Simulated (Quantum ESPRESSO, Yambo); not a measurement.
# HfTe2 (2H monolayer): G0W0 with Yambo, start to end, part 3 of 3

Aim: the G0W0 gap of HfTe2 (2H monolayer) on PBE, step by step.

Quantum ESPRESSO 7.5 and Yambo 5.3.0; PBE and many-body steps on it, plane waves. Known limits of the many-body steps: not at the basis limit; no spin-orbit coupling.

So far. Step 3 (Bands along the symmetry lines): The gap is 0.397 eV, −0.001 eV from the run before at this level. Step 4 (Empty states on the mesh, 6×6×1 mesh, 83 bands): On this mesh the gap is 0.408 eV.

### 6. Screening and self-energy, 6×6×1 mesh, 83 bands, screening to 68 eV

Now the one-shot GW correction: screening in the RPA, then the self-energy of the levels asked for.

This step: G0W0 on PBE, plane waves, norm-conserving pseudopotentials.

gw1.in reads:

```
HF_and_locXC
gw0
dyson
ppa
em1d
rim_cut
rim_w
RandQpts= 3000000
RandGvec= 100 RL
CUTGeo= "slab z"
RandGvecW= 9 RL
EXXRLvcs= 88 Ry
VXCRLvcs= 352 Ry
Chimod= "HARTREE"
% BndsRnXp
 1 | 83 |
%
NGsBlkXp= 5 Ry
% LongDrXp
 1 | 1 | 0 |
%
% GbndRnge
 1 | 83 |
%
DysSolver= "n"
ExtendOut
PPAPntXp= 27.21138 eV
% QPkrange
 1 | 1 | 29 | 32 |
 4 | 4 | 29 | 32 |
%
```

On the command line:

```
$ OMP_NUM_THREADS=1 mpirun -n 4 yambo -F gw1.in -J gw1 -C gw1 > gw1.log
```

The program printed:

```text
 Yambo, version 5.3.0

 [02] CORE Variables Setup
 =========================

  [... cell, symmetries and grids as in the set-up ...]

  [02.05] Energies & Occupations
  ==============================

  [X] === General ===
  [X] Electronic Temperature                        :  0.000000  0.000000 [eV K]
  [X] Bosonic    Temperature                        :  0.000000  0.000000 [eV K]
  [X] Finite Temperature mode                       : no
  [X] El. density                                   :  0.26457E+24 [cm-3]
  [X] Fermi Level                                   :  0.895628 [eV]

  [X] === Gaps and Widths ===
  [X] Conduction Band Min                           :  0.407885 [eV]
  [X] Valence Band Max                              :  0.000000 [eV]
  [X] Filled Bands                                  :  30
  [X] Empty Bands                                   :   31   83
  [X] Direct Gap                                    :  0.810578 [eV]
  [X] Direct Gap localized at k                     :   4
  [X] Indirect Gap                                  :  0.407885 [eV]
  [X] Indirect Gap between kpts                     :   1   4
  [X] Last valence band width                       :  0.645360 [eV]
  [X] 1st conduction band width                     :  1.112992 [eV]

 [03] Transferred momenta grid and indexing
 ==========================================

 IBZ Q-points                                      :   7
 BZ  Q-points                                      :   36

 K/Q-points units:
 rlu = crystal or reduced units; cc = cartesian coordinates; iku = interal k-units

 Q [1]          [rlu]:  0.000000  0.000000  0.000000
 Q [2]          [rlu]: -0.61065E-17  0.16667       0.0000
 Q [3]          [rlu]: -0.12213E-16  0.33333       0.0000
 Q [4]          [rlu]:  0.18320E-16 -0.50000       0.0000
 Q [5]          [rlu]:  0.166667  0.166667  0.000000
 Q [6]          [rlu]:  0.166667  0.333333  0.000000
 Q [7]          [rlu]:  0.333333  0.333333  0.000000

 [04] Coloumb potential Random Integration (RIM)
 ===============================================

 Performing RIM of v_slab

  [04.01] RIM initialization
  ==========================

  * Diagonal components only detected *

  8 x (sBL volume)        :  0.036018 [a.u.]
  sBZ random points       :  3000000
  Points outside the sBZ  :  24001124
  RL volume               :  0.162081 [a.u.]
  Integrated volume       :  0.162073 [a.u.]

  [04.02] RIM integrals
  =====================

  Gamma point sphere radius             :  0.038281 [a.u.]
  Points outside the sphere             :  2398760
  [Int_sBZ(q=0) 1/q^2]*(Vol_sBZ)^(-1/3) =:  7.554009
                                 should be <:  7.795600

  Summary of Coulomb integrals for non-metallic bands |Q|[au] RIM/Bare

  Q [1] 0.100000E-4 0.969009 * Q [2] 0.163036 1.028945
  Q [5] 0.282387 1.032651 * Q [3] 0.326072 1.028320
  Q [6] 0.431353 1.018772 * Q [4] 0.489108 1.015243
  Q [7] 0.564773 1.011397
  Non-periodic chartesian directions : none
  Optical renormalization            :  32.12534 [au]
  Polarizability dimension           : length

 [05] Coloumb potential CutOffslab
 =================================

 Cut directionsZ
 Slab Cutoff:Z
 Symmetry test passed : yes

 [06] Dipoles
 ============

  [06.01] Setup: observables and procedures
  =========================================

  [WARNING] [x,Vnl] slows the Dipoles computation. To neglect it rename the ns.kb_pp file

 [07] Dynamic Dielectric Matrix (PPA)
 ====================================

 [WR./gw1//ndb.pp]---------------------------------------------------------------
  Brillouin Zone Q/K grids (IBZ/BZ)                :    7   36    7   36
  RL vectors                                       :  25127 [WF]
  Coulomb cutoff potential                         : slab z
  Electronic Temperature                           :  0.000000 [K]
  Bosonic    Temperature                           :  0.000000 [K]
  PPA    diel. fun.  energies                      : Perdew, Burke & Ernzerhof(X)+Perdew, Burke & Ernzerhof(C)
  wavefunctions                                    : Perdew, Burke & Ernzerhof(X)+Perdew, Burke & Ernzerhof(C)
  Global Gauge                                     : length
  X matrix size                                    :   317
  X band range                                     :    1   83
  X e/h energy range                               : -1.000000 -1.000000 [eV]
  X Time ordering                                  : R
  X Hxc Kernel                                     : HARTREE
  X Drude frequency                                :  0.000000  0.000000
  X poles                                          :  100.0000 [o/o]
  RL vectors in the sum                            :  25127
  [r,Vnl] included                                 : yes
  Field direction                                  :  0.707107E-5  0.707107E-5   0.00000
  BZ energy Double Grid                            : no
  BZ energy DbGd points                            : 0
  BZ Q point size factor                           : -1.000000
  X Optical Averaged directions                    : none

 [08] Local Exchange-Correlation + Non-Local Fock
 ================================================

 [VXC] Plane waves :  170723
 [EXS] Plane waves :  21263

 QP @ state[ 1 ] K range:  1  1
 QP @ state[ 1 ] b range:   29   32
 QP @ state[ 2 ] K range:   4   4
 QP @ state[ 2 ] b range:   29   32

 [xc] Functional : Perdew, Burke & Ernzerhof(X)+Perdew, Burke & Ernzerhof(C)
 [xc] LIBXC used to calculate xc functional
  PP Number of Atomic Species                      :  2
  NLCC RL compoments                               :  170723
  PP Number of Atomic Species                      :  2
  NLCC RL compoments                               :  170723

 [xc] E_xc :  -46.84208 [Ha]
      E_xc :  -93.68416 [Ry]

  Local XC kind (lXC) : Perdew, Burke & Ernzerhof(X)+Perdew, Burke & Ernzerhof(C)
  Non-Local XC kind (nlXC) : Hartree-Fock

  Corrections @ K [1] :  [eV]
 <29|nlXC|29> = -14.79068  0.45278E-17 <29|lXC|29> = -13.67706 -0.18882E-15
 <30|nlXC|30> = -14.79063 -0.12707E-16 <30|lXC|30> = -13.67699  0.11801E-15
 <31|nlXC|31> = -6.996209 -0.22620E-17 <31|lXC|31> = -12.07807 -0.18882E-15
 <32|nlXC|32> = -9.190853 -0.11786E-17 <32|lXC|32> = -13.55899  0.18882E-15

  Corrections @ K [4] :  [eV]
 <29|nlXC|29> = -14.66409  0.17658E-17 <29|lXC|29> = -12.60446  0.94408E-16
 <30|nlXC|30> = -14.58377  0.14249E-16 <30|lXC|30> = -12.84904 -0.94408E-16
 <31|nlXC|31> = -7.070906  0.24245E-17 <31|lXC|31> = -11.01377  0.47204E-16
 <32|nlXC|32> = -7.816173 -0.43377E-18 <32|lXC|32> = -14.09613 -0.94408E-16

 [09] Dyson equation: Newton solver
 ==================================

  [09.01] RIM-W interpolation
  ===========================

  [WARNING] RIM-W works only for 2D semiconductors with slab cutoff
  Found compatible q grid: 2D
  q_min[ 1 ]:  0.16667      0.20653E-11   0.0000     [rlu]
   0.166667  0.083333  0.000000 [iku]
  q_min[ 2 ]:  0.61065E-17  0.16667       0.0000     [rlu]
  -0.98069E-11  0.16667       0.0000     [iku]
  G-vectors :   9
  G-vectors loaded:   63
  Number of interpolated frequencies:  2

  Evaluating coefficients q = 0
  Evaluating coefficients q = 0

  [09.02] RIM-W integrals
  =======================

  8 x (sBL volume)        :  0.036018 [a.u.]
  sBZ random points       :  3000000
  Points outside the sBZ  :  24001124
  RL volume               :  0.162081 [a.u.]
  Integrated volume       :  0.162073 [a.u.]

  [09.03] RIM integrals
  =====================

  Comparison between head Wc = W - v averages: < Wc > [au] RIM-W/RIM

   < -Wc [Q = 1] > 0.416609E-1 0.107554E-3 * < -Wc [Q = 2] > 0.005065 0.004897
   < -Wc [Q = 3] > 0.925774E-3 0.907637E-3 * < -Wc [Q = 4] > 0.318869E-3 0.315401E-3
   < -Wc [Q = 5] > 0.001345 0.001314 * < -Wc [Q = 6] > 0.450181E-3 0.445214E-3
   < -Wc [Q = 7] > 0.220451E-3 0.219251E-3

  Comparison between head Wc = W - v averages: < Wc > [au] RIM-W/RIM

   < -Wc [G = 1,G`=0] > 0.416609E-1 0.107554E-3 * < -Wc [G = 2,G`=0] >-0.001979 0.000000
   < -Wc [G = 3,G`=0] >-0.001979 0.000000 * < -Wc [G = 4,G`=0] >-0.220703E-4  0.00000
   < -Wc [G = 5,G`=0] >-0.220703E-4  0.00000 * < -Wc [G = 6,G`=0] > 0.146655E-3  0.00000
   < -Wc [G = 7,G`=0] > 0.146655E-3  0.00000 * < -Wc [G = 8,G`=0] >-0.196192E-4  0.00000
   < -Wc [G = 9,G`=0] >-0.196192E-4  0.00000

 [10] G0W0 (W PPA)
 =================

 [  GW  ] Bands range     :    1   83
 [GW/PPA] G damping       :  0.100000 [eV]

 QP @ state[ 1 ] K range:  1  1
 QP @ state[ 1 ] b range:   29   32
 QP @ state[ 2 ] K range:   4   4
 QP @ state[ 2 ] b range:   29   32

  Sc/G bands                                       :    1   83
  Sc/G damping                                     :  0.100000 ev
  Sc bands terminator                              : no
  Sx RL components                                 :  21263

  QP @ state[ 1 ] K range                          :  1  1
  QP @ state[ 1 ] b range                          :   29   32
  QP @ state[ 2 ] K range                          :   4   4
  QP @ state[ 2 ] b range                          :   29   32
  GF energies kind                                 : Perdew, Burke & Ernzerhof(X)+Perdew, Burke & Ernzerhof(C)
  GF WF`s kind                                     : Perdew, Burke & Ernzerhof(X)+Perdew, Burke & Ernzerhof(C)
  Xs energies kind                                 : Perdew, Burke & Ernzerhof(X)+Perdew, Burke & Ernzerhof(C)
  Xs WF`s kind                                     : Perdew, Burke & Ernzerhof(X)+Perdew, Burke & Ernzerhof(C)

 [14] Game Over & Game summary
```

Numbers from this step:

```yaml
g0w0_gap_on_the_points_computed: 0.8352 eV
starting_gap_on_the_mesh: 0.4079 eV
k_of_the_valence_top: 0, 0, 0
k_of_the_conduction_bottom: 0, -0.5, 0
least_direct_g0w0_gap_on_the_computed_points: 1.492 eV
z_at_the_valence_top: 0.7163
z_at_the_conduction_bottom: 0.7137
```

The gap on the mesh goes from 0.41 eV to 0.84 eV, a correction of +0.43 eV.

Limits: finite bands, cutoff and mesh; no spin-orbit coupling. v1 is the top filled band, c1 the lowest empty one. Levels before and after the correction, in eV, zero at the valence-band top of each column:

```csv
,conduction bottom,valence top
Kohn-Sham,0.41,0.00
G0W0,0.84,0.00
```

```csv
,level,energy (eV)
Kohn-Sham,Γ v2-v1,0.000
Kohn-Sham,Γ c1,1.521
Kohn-Sham,Γ c2,3.342
Kohn-Sham,(0 -0.5 0) v2,-0.566
Kohn-Sham,(0 -0.5 0) v1,-0.403
Kohn-Sham,(0 -0.5 0) c1,0.408
Kohn-Sham,(0 -0.5 0) c2,3.215
G0W0,Γ v2-v1,0.000
G0W0,Γ c1,2.228
G0W0,Γ c2,4.219
G0W0,(0 -0.5 0) v2,-0.887
G0W0,(0 -0.5 0) v1,-0.657
G0W0,(0 -0.5 0) c1,0.835
G0W0,(0 -0.5 0) c2,4.249
```

### 7. Where the time went

Times are wall times on the hardware named with each run, good to a factor of about two.

```
                          step     time  memory (GiB)
                  ground state     59 s          0.99
bands along the symmetry lines     24 s          0.77
      empty states on the mesh     41 s           1.1
```

### 8. Summary of results

```
PBE gap              : 0.40 eV, indirect
G0W0 gap on the mesh : 0.84 eV
GW settings          : 6×6×1 mesh, 83 bands, screening to 68 eV, Godby-Needs plasmon pole
known limits         : not at the basis limit; no spin-orbit coupling
```

G0W0 moves the gap on the mesh from 0.41 eV to 0.84 eV (+0.43 eV), with Z of 0.72 and 0.71 at the edges. Only 2 of the mesh's irreducible points were corrected, so a valley elsewhere could overtake. The dearest step here is «screening and self-energy». Bands and cutoff are finite, so the gap is not at the basis limit. The miss can reach some tenths of an eV and take either sign; the mesh is an error of its own. In the G0W0 run levels were corrected at 2 k points alone, so a gap called «on the mesh» is the least over those, and an edge elsewhere would be missed. The many-body steps are scalar-relativistic: spin-orbit coupling is not in them.

[Paths, hosts, dates, memory and timing lines, banners, echoed tables and standing remarks are left out of the program output.]

[Logs are printed without paths, hosts, clocks, repeated set-up lines and the standing remarks that a program may print on its own settings, such as how far it seeks lower states.]

[Runs of the session that timed out or met a known fault of the program may be left out.]

[Hosts, paths, dates, database ids (printed as entryN), source tags and the programs' standing remarks are cut or masked in the printed files.]
